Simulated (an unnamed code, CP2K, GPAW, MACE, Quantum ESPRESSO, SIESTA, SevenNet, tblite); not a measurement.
**Codes compared on coherent Mg-rich inclusion in Li2O (96 atoms)**

Wanted: errors of other methods on coherent Mg-rich inclusion in Li2O (96 atoms). A plane-wave run serves as the reference.

Main program and level: unnamed code; Kohn-Sham DFT, PBE, PAW, plane waves.

## Step 1: The structure

The cell holds 96 atoms: 32 O, 56 Li and 8 Mg. Cell: a = 9.220 Å, b = 9.220 Å, c = 9.220 Å, α = 90.0°, β = 90.0°, γ = 90.0°. It derives from Li2O (fluorite-type), repeated 2×2×2. Antifluorite-type Li2O (a = 4.61 Å), 2 x 2 x 2 conventional cells, Li replaced by Mg within 3.22 Å of the centre; not relaxed, displaced by a Gaussian of 0.02 Å. Then every atom was moved at random, 0.03 Å r.m.s. a Cartesian component. Nearest the centre at fractional (0.515, 0.517, 0.522): O85 at 0.33 Å, Mg86 at 1.65 Å, Mg42 at 1.87 Å, Mg69 at 1.88 Å, Mg84 at 1.97 Å, Mg23 at 2.08 Å, Mg53 at 2.15 Å, Mg32 at 2.16 Å.

## Step 2: Reference: unnamed code, plane waves

The PAW files are the set soft_2.

Input file input.yaml:

```yaml
crystal:
  lattice:
    - [9.22, 0.0, 0.0]
    - [0.0, 9.22, 0.0]
    - [0.0, 0.0, 9.22]
  atoms:
    - { symbol: O, position: [0.99982, 0.00455, 0.00121] }
    - { symbol: Li, position: [0.11906, 0.1284, 0.12336] }
    - { symbol: Mg, position: [0.38053, 0.37248, 0.3775] }
    - { symbol: O, position: [0.00307, 0.2495, 0.25231] }
    [... 86 atom lines left out ...]
    - { symbol: O, position: [0.74639, 0.49812, 0.73959] }
    - { symbol: Li, position: [0.88079, 0.62273, 0.87773] }
    - { symbol: Li, position: [0.62107, 0.86399, 0.62827] }
    - { symbol: O, position: [0.75593, 0.75167, 0.50479] }
    - { symbol: Li, position: [0.87323, 0.87955, 0.62011] }
    - { symbol: Li, position: [0.62118, 0.6268, 0.87906] }
kpoints:
  mp_grid: { grid: [1, 1, 1] }
hamiltonian:
  xc: pbe
scf:
  occupations: { method: fermi_dirac, width: 0.05 }
output:
  forces: true
  eigenvalues: true
  populations: true
  stress: true
```

The run is started by

```sh
$ dft run input.yaml --threads 4 --pin off --max-ram 15872MiB --backend cpu --events-out ev --progress --plain --runs-dir out
```

Numbers of over 12 decimals in the logs are rounded to 6 here.

What it wrote:

```text
[...]
Pseudopotentials: kind: paw
Pseudopotential: O, paw, valence charge 6, recommended cutoff 420 eV (normal), O.paw
Pseudopotential: Li, paw, valence charge 3, recommended cutoff 420 eV (normal), Li.paw
Pseudopotential: Mg, paw, valence charge 10, recommended cutoff 420 eV (normal), Mg.paw
[... 5 lines on functional and potentials left out ...]
Crystal: 96 atoms, lattice volume = 783.777 Å³
Basis set: ecut = 420 eV, 15419 PW (Γ), exchange–correlation on 128×128×128 points (8 copies of the dense FFT grid, shifted against one another)
Bands: 316, of which v1, the nominal top of the filled ones, is band 220 counted from 1 (219 counted from 0)
Symmetry: 1 space group operations
Space group: P1 (ITA 1), of the structure as read, at distance tolerance 9.2e-5 Å
k-points: 1
[... 7 lines on functional and potentials left out ...]
Initial density: superposition of atomic densities (neutral atoms: chi_scale 0, normalization atom), corrected by the library's trained network
Initial wavefunctions: pseudopotential atomic-orbital guess
[...]
SCF iter   1: F=—  HF=-45080.787253 eV  |F-HF|=—  |Δ(HF+E_count)|=         —  Δρ=1.07e-2  dr2=2.01e0  ethr=1.77e-3  ⟨swp⟩=6.0  Hψ=1368  notcnv=0  defer=63
preconditioner: auto → Resta (q_TF=auto, 2.478 Å⁻¹)  ε∞=3.1  [insulator: Δε(μ)=0.650 eV  Ē_g=14.947 eV  σ=0.050 eV  W_gap=1.00  n_scr=202 (ndim 8)  ℏωp=21.5 eV  f_vac=0.000  D(μ)=0.14/eV (n_scr^D=0)  ε∞_Penn≈3.1]
[...]
SCF iter   8: F=—  HF=-45080.315519 eV  |F-HF|=—  |Δ(HF+E_count)|=   4.11e-6  Δρ=8.57e-6  dr2=1.51e-6  ethr=8.56e-9  ⟨swp⟩=2.0  Hψ=331  notcnv=0  defer=85
SCF iter   9: F=-45080.315519 eV  HF=-45080.315519 eV  |F-HF|=1.29e-8  |Δ(HF+E_count)|=   1.21e-7  Δρ=2.61e-6  dr2=6.91e-8  ethr=2.27e-11  ⟨swp⟩=15.0  Hψ=2148  notcnv=0
SCF 1 converged in 9 iterations: F = -45080.315519 eV  dr2 = 6.91e-8
[...]
SCF converged after 9 iterations
Free energy (F): -45080.315519 eV
Harris-Foulkes:  -45080.315519 eV  (|F-HF|=1.29e-8)
Internal energy: -45080.277838 eV  (E = F + TS)
E sigma→0 (E₀):  -45080.296679 eV
Entropy (-TS):   -0.037681 eV (-0.393 meV/atom)
Fermi energy:    8.624067 eV
--- Per-component energies (eV) ---
[...]
Σ components = -45080.315519   (vs F -45080.315519, Δ=0.00e0)
--- Forces (eV/Å), atoms counted from 1 ---
  atom   1  O     -0.19950733    -0.34684499    -0.17912635
  atom   2  Li     0.15635561    -0.08313364     0.13346473
  atom   3  Mg    -2.62147740    -1.55983170    -2.38790132
  atom   4  O     -0.34394398     0.39509903     0.14924431
[...]
atom  96  Li     0.08282137    -0.09128882     0.53654135
  max |Σ_I F_I| component: 5.13e-5 eV/Å
--- Stress (GPa, compression-positive) ---
       13.018590       0.003209      -0.088159
        0.003211      12.641887       0.053515
       -0.088159       0.053517      12.518413
  P = ⅓ Tr σ = 12.7263 GPa (127.263 kbar)
--- Band table (eV) ---
  k-point 0: bands = ["-69.3317", "-69.2653", "-69.2181", "-69.1927", [... 300 levels ...], "16.9075", "16.9723", "16.9885", "17.0461", "17.0830", "17.1120", "17.1409", "17.1525", "17.1794", "17.2786", "17.2898", "17.3624"]
--- Löwdin populations: 96 sites ---
  site symbol       q [e]
     0      O      7.2789
     1     Li      2.2696
     2     Mg      8.5222
[...]
95     Li      2.2965
  spilling = 0.024210 (of n_electrons = 440.000000)
```

It took 11 s on 4 threads of Arm Neoverse V1, shared host; peak memory 1 GiB; 40 s of CPU time.

Numbers from this run:

- free energy: -45080.3155 eV
- free energy per atom: -469.5866 eV/atom
- SCF cycles: 9
- pressure: 12.73 GPa
- r.m.s. force component: 0.7373 eV/Å
- longest force: 3.914 eV/Å
- Fermi energy: 8.624 eV
- gap (highest filled to lowest empty level): 0.3229 eV
- levels partly filled by over 2 per cent: 2
- spilling of the projection: 0.02421

Length of the force by element:

```csv
element,coordination,atoms,mean length of the force (eV/Å),spread,least,most
Li,all,56,0.648,0.360,0.0857,1.62
Mg,all,8,3.65,0.249,3.19,3.91
O,all,32,0.683,0.351,0.165,1.67
```

By region:

```csv
region,atoms,mean length of the force (eV/Å)
inclusion,8,3.65
```

The levels nearest the highest filled one (over half full), pooled over k-points and spins:

```csv
level less the highest filled one (eV),occupation
-4.35,2
-4.33,2
-1.43,2
-0.695,2
-0.586,2
0,1.92
0.323,0.068
0.407,0.013
0.472,0.004
1.35,0
1.39,0
1.47,0
```

The run ends at a pressure of 12.73 GPa, with forces up to 3.9 eV/Å.

## Step 3: Local order

Density 2.32 g/cm³, 8.164 Å³ an atom.

g(r), total and by pair (bins of 0.2 Å):

```csv
r (Å),total,Li-Li,Li-O,Li-Mg,O-O,O-Mg,Mg-Mg
1.80,0.10,0.00,0.25,0.00,0.00,0.00,0.00
2.00,4.11,0.00,9.17,0.00,0.00,9.83,0.00
2.20,1.31,2.74,0.38,1.65,0.00,0.00,9.65
2.40,1.28,3.10,0.00,1.50,0.00,0.00,12.55
2.60,0.00,0.00,0.00,0.00,0.00,0.00,0.00
2.80,0.00,0.00,0.00,0.00,0.00,0.00,0.00
3.00,0.01,0.02,0.00,0.00,0.00,0.00,0.00
3.20,2.80,4.29,0.00,3.86,8.12,0.00,9.27
3.40,0.86,1.30,0.00,0.88,2.90,0.00,1.76
3.60,0.03,0.00,0.08,0.00,0.00,0.00,0.00
3.80,3.29,0.08,7.29,0.05,0.00,7.54,0.00
4.00,1.30,2.28,0.64,2.41,0.00,0.47,2.46
4.20,0.03,0.08,0.00,0.00,0.00,0.00,0.00
4.40,0.03,0.03,0.00,0.07,0.12,0.00,0.00
4.60,0.83,1.23,0.00,1.38,2.47,0.00,0.00
4.80,0.08,0.08,0.04,0.12,0.16,0.10,0.00
5.00,2.22,0.79,4.21,0.84,0.00,4.20,0.00
5.20,1.77,3.51,0.38,4.20,0.00,0.32,0.00
5.40,0.01,0.03,0.00,0.00,0.02,0.00,0.00
5.60,2.05,2.99,0.00,3.67,6.12,0.00,0.00
5.80,0.47,0.59,0.21,0.53,1.20,0.07,0.00
6.00,1.82,0.00,4.08,0.00,0.00,4.24,0.00
6.20,0.03,0.00,0.07,0.00,0.00,0.03,0.00
6.40,0.31,0.49,0.00,0.50,0.90,0.00,0.00
6.60,0.63,0.86,0.06,1.07,1.85,0.05,0.00
6.80,2.52,1.18,4.55,0.98,0.00,4.59,0.62
7.00,1.04,1.87,0.41,2.17,0.00,0.38,1.82
7.20,0.85,1.29,0.00,1.03,2.63,0.00,2.59
```

Bonds by pair of elements; cutoffs follow the first minimum of g(r), held within bounds set by covalent radii, and pairs that aren't listed don't count as bonded:

```csv
pair A-B,cutoff (Å),bonds,mean length (Å),spread (Å),shortest (Å),B about A,A about B
Li-O,2.48,224,2.00,0.054,1.86,4,7
O-Mg,2.43,32,2.00,0.043,1.9,1,4
```

How many atoms have how many bonded neighbours:

```csv
element,mean,4,8
Li,4,56,0
Mg,4,8,0
O,8,0,32
```

## Step 4: The other programs

The programs:
- CP2K 2026.2: Gaussian basis with GTH pseudopotentials and a plane-wave density; labels give functional, basis (MOLOPT sets; SR short-range, UZH the newer set with its own potentials), grid cutoff/relative cutoff and solver (OT: orbital transformation; TRS4, TC2, SIGN: linear-scaling purification with its sparsity filter), or its built-in tight binding.
- GPAW 26.7.0: PAW with atomic orbitals (LCAO), plane waves or a real-space grid of spacing h.
- MACE: machine-learned potential, published weights.
- Quantum ESPRESSO 7.5: plane waves; labels (QE) give functional, pseudopotential set and cutoffs of waves/density.
- SIESTA 5.4.2: numerical atomic orbitals, whose automatically made sets are far from complete, with PseudoDojo norm-conserving potentials that we converted to its format (checked against plane waves on the same files for H, C, O, Si, Ge and Ca alone); labels give functional, basis size, energy shift and mesh cutoff.
- SevenNet: machine-learned potential, published weights.
- tblite 0.8.0: extended tight binding, driven from Python.

All use the same cell and atoms; the electronic-structure runs use the same k-mesh, and an electronic temperature of 580 K (0.05 eV) where levels are smeared.

Differences are against the plane-wave reference, forces as r.m.s. over components; share is that over the reference's r.m.s. force, slope the least-squares factor from reference forces to these. Total energies of different programs have different zeros and aren't compared.

```csv
run,"Δ force, r.m.s. (meV/Å)",share (%),slope,Δ pressure (GPa),Δ gap (eV),cores,CPU time,memory (GiB)
reference,-,-,-,-,-,4,40 s,1.0
"CP2K PBE, DZVP-UZH, 1200/60 Ry, diagonalisation",146,19.8,1.093,3.20,-,4,-,-
"CP2K PBE, SZV-MOLOPT-SR, 1200/60 Ry, diagonalisation (coarse)",419,56.8,1.413,26.1,-,2,-,-
"GPAW PBE, LCAO dzp, h 0.18 Å",104,14.1,1.045,-,-0.168,2,-,-
"GPAW PBE, LCAO dzp, h 0.22 Å (coarse)",131,17.7,1.022,-,-0.166,1,-,-
"GPAW PBE, LCAO sz(dzp), h 0.18 Å (coarse)",346,46.9,0.943,-,-0.243,1,-,-
"GPAW PBE, LCAO szp(dzp), h 0.18 Å (coarse)",320,43.5,0.978,-,-0.135,1,-,-
MACE MP-0b2 small potential,313,42.4,1.026,-1.19,-,1,-,-
"QE PBE, gbrv-1.5, 40/200 Ry",3.19,0.432,1.002,0.0427,-,2,-,-
"QE PBE, sssp-1.3.0-efficiency, 30/240 Ry (coarse)",19.1,2.59,1.018,-28.8,-,2,-,-
"QE PBE, sssp-1.3.0-efficiency, 60/480 Ry",10.2,1.38,1.010,-0.184,-,4,-,-
"SIESTA PBE, DZ, shift 0.01 Ry, mesh 500 Ry (coarse)",236,32.0,1.213,-0.557,0.147,2,-,-
"SIESTA PBE, DZP, shift 0.01 Ry, mesh 500 Ry",67.7,9.18,1.084,-0.360,-,4,-,-
"SIESTA PBE, DZP, shift 0.01 Ry, mesh 700 Ry",66.4,9.00,1.082,-0.367,-,4,-,-
"SIESTA PBE, SZP, shift 0.01 Ry, mesh 500 Ry (coarse)",140,19.0,1.169,-1.00,-,2,-,-
SevenNet 0 potential,315,42.7,1.206,2.87,-,1,-,-
SevenNet l3i5 potential,248,33.7,1.021,1.81,-,1,-,-
tblite GFN1-xTB,355,48.1,1.227,31.4,-,1,-,-
```

Rows marked coarse were listed beforehand as settings not expected to be converged; some can still land near the reference.

CPU time is summed over cores on a shared host, where runs went side by side, so it is rough.

Left out of the table, since they converged to an unphysical state: CP2K GFN1-xTB, diagonalisation (forces off by up to 9.0 eV/Å).

Mean charges by element (e), by run and scheme:

```csv
run,scheme,O,Li,Mg
"CP2K PBE, DZVP-UZH, 1200/60 Ry, diagonalisation",Mulliken,-1.12,+0.57,+0.50
"CP2K PBE, DZVP-UZH, 1200/60 Ry, diagonalisation",Hirshfeld,-0.37,+0.16,+0.34
"SIESTA PBE, DZP, shift 0.01 Ry, mesh 500 Ry",Hirshfeld,-0.28,+0.11,+0.34
"SIESTA PBE, DZP, shift 0.01 Ry, mesh 700 Ry",Hirshfeld,-0.28,+0.11,+0.34
tblite GFN1-xTB,Mulliken,-0.64,+0.27,+0.70
```

Within one program, basis, potentials and functional, energies share a zero. Each run against its twin at the usual cutoff or grid and solver:

```csv
run,twin,Δ energy (meV/atom),"Δ force, r.m.s. (meV/Å)"
"GPAW PBE, LCAO dzp, h 0.22 Å","LCAO dzp, h 0.18 Å",119,88.1
"QE PBE, sssp-1.3.0-efficiency, 30/240 Ry","sssp-1.3.0-efficiency, 60/480 Ry",276,13.7
"SIESTA PBE, DZP, shift 0.01 Ry, mesh 700 Ry","DZP, shift 0.01 Ry, mesh 500 Ry",0.140,4.16
```

## Step 5: Outcome

| Property | Result |
| --- | --- |
| reference r.m.s. force component | 0.737 eV/Å |
| nearest in forces | QE PBE, gbrv-1.5, 40/200 Ry, 0.43 % |
| farthest in forces | CP2K PBE, SZV-MOLOPT-SR, 1200/60 Ry, diagonalisation (coarse), 57 % |

PBE on plane waves or a grid with other potentials, cutoffs or grids, coarse settings apart, differs from the reference by 0.43 % (QE PBE, gbrv-1.5, 40/200 Ry) to 1.4 % (QE PBE, sssp-1.3.0-efficiency, 60/480 Ry) of the r.m.s. force; this holds the reference's own error, so differences of a few per cent don't tell which side is nearer the exact PBE result (QE's 40 Ry are 544 eV, against the reference's 420 eV). The PBE runs in local orbitals, coarse settings apart, differ by 9.0 % (SIESTA PBE, DZP, shift 0.01 Ry, mesh 700 Ry) to 20 % (CP2K PBE, DZVP-UZH, 1200/60 Ry, diagonalisation); basis, grid and potentials can all enter. Tight binding differs by 48 % (tblite GFN1-xTB); it is another model, with fitted parameters of its own, and the xTB methods hold dispersion. Machine-learned potentials differ by 34 % (SevenNet l3i5 potential) to 43 % (SevenNet 0 potential); they were trained on other programs' data. Runs with settings chosen to be coarse differ by 2.6 % (QE PBE, sssp-1.3.0-efficiency, 30/240 Ry) to 57 % (CP2K PBE, SZV-MOLOPT-SR, 1200/60 Ry, diagonalisation), their programs' other errors included. tblite GFN1-xTB: its pressure misses by +31.4 GPa. CP2K PBE, SZV-MOLOPT-SR, 1200/60 Ry, diagonalisation stiffens the forces by a factor of 1.41 while following their directions (correlation 0.964); the slopes of the 2 CP2K runs lie between 1.09 and 1.41; the difference isn't even, but is largest on one element. At the same functional, gaps differ from the reference's 0.323 eV by between -0.24 and +0.15 eV. These are spacings on the run's k-points, which needn't hold the band edges. In pressure, QE PBE, sssp-1.3.0-efficiency, 30/240 Ry misses by -28.8 GPa, at the same functional; a cutoff this low leaves a large Pulay stress. Charges hang on model, scheme and program or settings: among these rows the mean for O runs from -1.12 to -0.28 e. In the reference: filled and empty levels are parted by 0.323 eV at Γ alone; the mesh holds the band edges only if they fold onto it, so the gap at this level can be narrower or closed, while semilocal functionals tend to narrow gaps against experiment. 2 levels are partly filled, by over 2 %, under the smearing. In the reference: first main peaks of g(r), for some of the pairs, lie near 2.30 Å (Li-Li), 1.99 Å (Li-O), 2.30 Å (Li-Mg), 3.26 Å (O-O), 1.99 Å (O-Mg) and 2.29 Å (Mg-Mg). Periodic xTB results under one method name differ between programs and library versions. The potentials hold different valence shells: 440 electrons in the reference, 328 in GPAW and 376 in Quantum ESPRESSO with SSSP; this bears on differences. Machine-learned potentials mimic data converged in k, so the reference's own k-point error enters their differences. The reference's pressure of 13 GPa says that the cell would expand at this level of theory. The electronic-structure runs sample only Γ, in a cell whose shortest periodic width is 9 Å.

[Also dropped from logs without a mark: logging warnings of Python, and SIESTA's first energy breakdown and zero terms.]

[Logs are printed without paths, hosts, clocks, repeated set-up lines and the standing remarks that a program may print on its own settings, such as how far it seeks lower states.]

[Hosts, paths, dates, database ids (printed as entryN), source tags and the programs' standing remarks are cut or masked in the printed files.]
